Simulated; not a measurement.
Computed results, one entry a study.

### SiC (model cell, started as NiAs type): from the cell to its phonons

Symmetry: P6_3/mmc, No. 194, hexagonal system. The conventional cell has a = 2.852 Å, b = 2.852 Å, c = 4.732 Å, α = 90.00°, β = 90.00°, γ = 120.00°. Si has 6 C at 2.03 Å and 2 Si at 2.37 Å nearest. Nearest to C lie 6 Si at 2.03 Å. Farther neighbours are not listed.

```xyz
4
Lattice="2.8524 0.0000 0.0000 -1.4262 2.4702 0.0000 0.0000 0.0000 4.7323" Properties=species:S:1:pos:R:3 pbc="T T T"
Si    0.0000    0.0000    0.0000
Si    0.0000    0.0000    2.3661
C     0.0000    1.6468    1.1831
C     1.4262    0.8234    3.5492
```

* method: DFT PBEsol, scalar-relativistic, plane waves, PAW
* program: unnamed code
* settings of one run: cutoff 420 eV, 15×15×8 k-mesh, 3×3×2 q-mesh, Methfessel-Paxton occupations, smearing width 0.15 eV
* cost: 5 runs, 2 min in all on 4 threads of Intel Xeon Platinum 8488C (Sapphire Rapids), shared host (the runs of this entry)
* notes: The structure was built from a prototype and need not be the compound’s stable phase. The program’s warnings: eigensolver not converged and phonon interpolation lacks quadrupole term. With no gap, or one that is small against the smearing, the frequencies hang on the k mesh and the smearing, most of all near Kohn anomalies. A phonon run warned that its eigensolver left some bands unconverged in a pass. The starting cell was built on a prototype and not taken from a measurement, so the phase need not exist. The q mesh stands for a supercell only 8.6 Å across, so branches between the solved wavevectors are rough. These are harmonic frequencies at zero temperature: anharmonic shifts, linewidths and thermal expansion are left out.
* space group after relaxation (within 0.01 Å): P6_3/mmc
* volume per atom: 8.34 Å³
* electronic character: no gap on this mesh
* highest optical mode at the zone centre (no LO-TO term): 778 cm⁻¹
* lowest optical zone-centre mode: 182 cm⁻¹
* lowest mode on the q mesh (acoustic modes at Γ apart): 131 cm⁻¹
* highest frequency on the path or at a solved wavevector: 823 cm⁻¹
* zero-point energy per atom: 91.6 meV
* heat capacity at 300 K: 15.9 J/(mol atoms K)
* vibrational entropy at 300 K: 11.2 J/(mol atoms K)
* Debye temperature (second moment): 979 K
* imaginary modes on the 3×3×2 q mesh: none

The structure is a minimum as far as tested: no mode is imaginary at the 6 irreducible wavevectors of the 3×3×2 mesh, and the softest away from the acoustic zeros lies at 131 cm⁻¹. The optical modes at Γ span 182 to 778 cm⁻¹.

[Logs are printed without paths, hosts, clocks, repeated set-up lines and the standing remarks that a program may print on its own settings, such as how far it seeks lower states.]

[Hosts, paths, dates, database ids (printed as entryN), source tags and the programs' standing remarks are cut or masked in the printed files.]
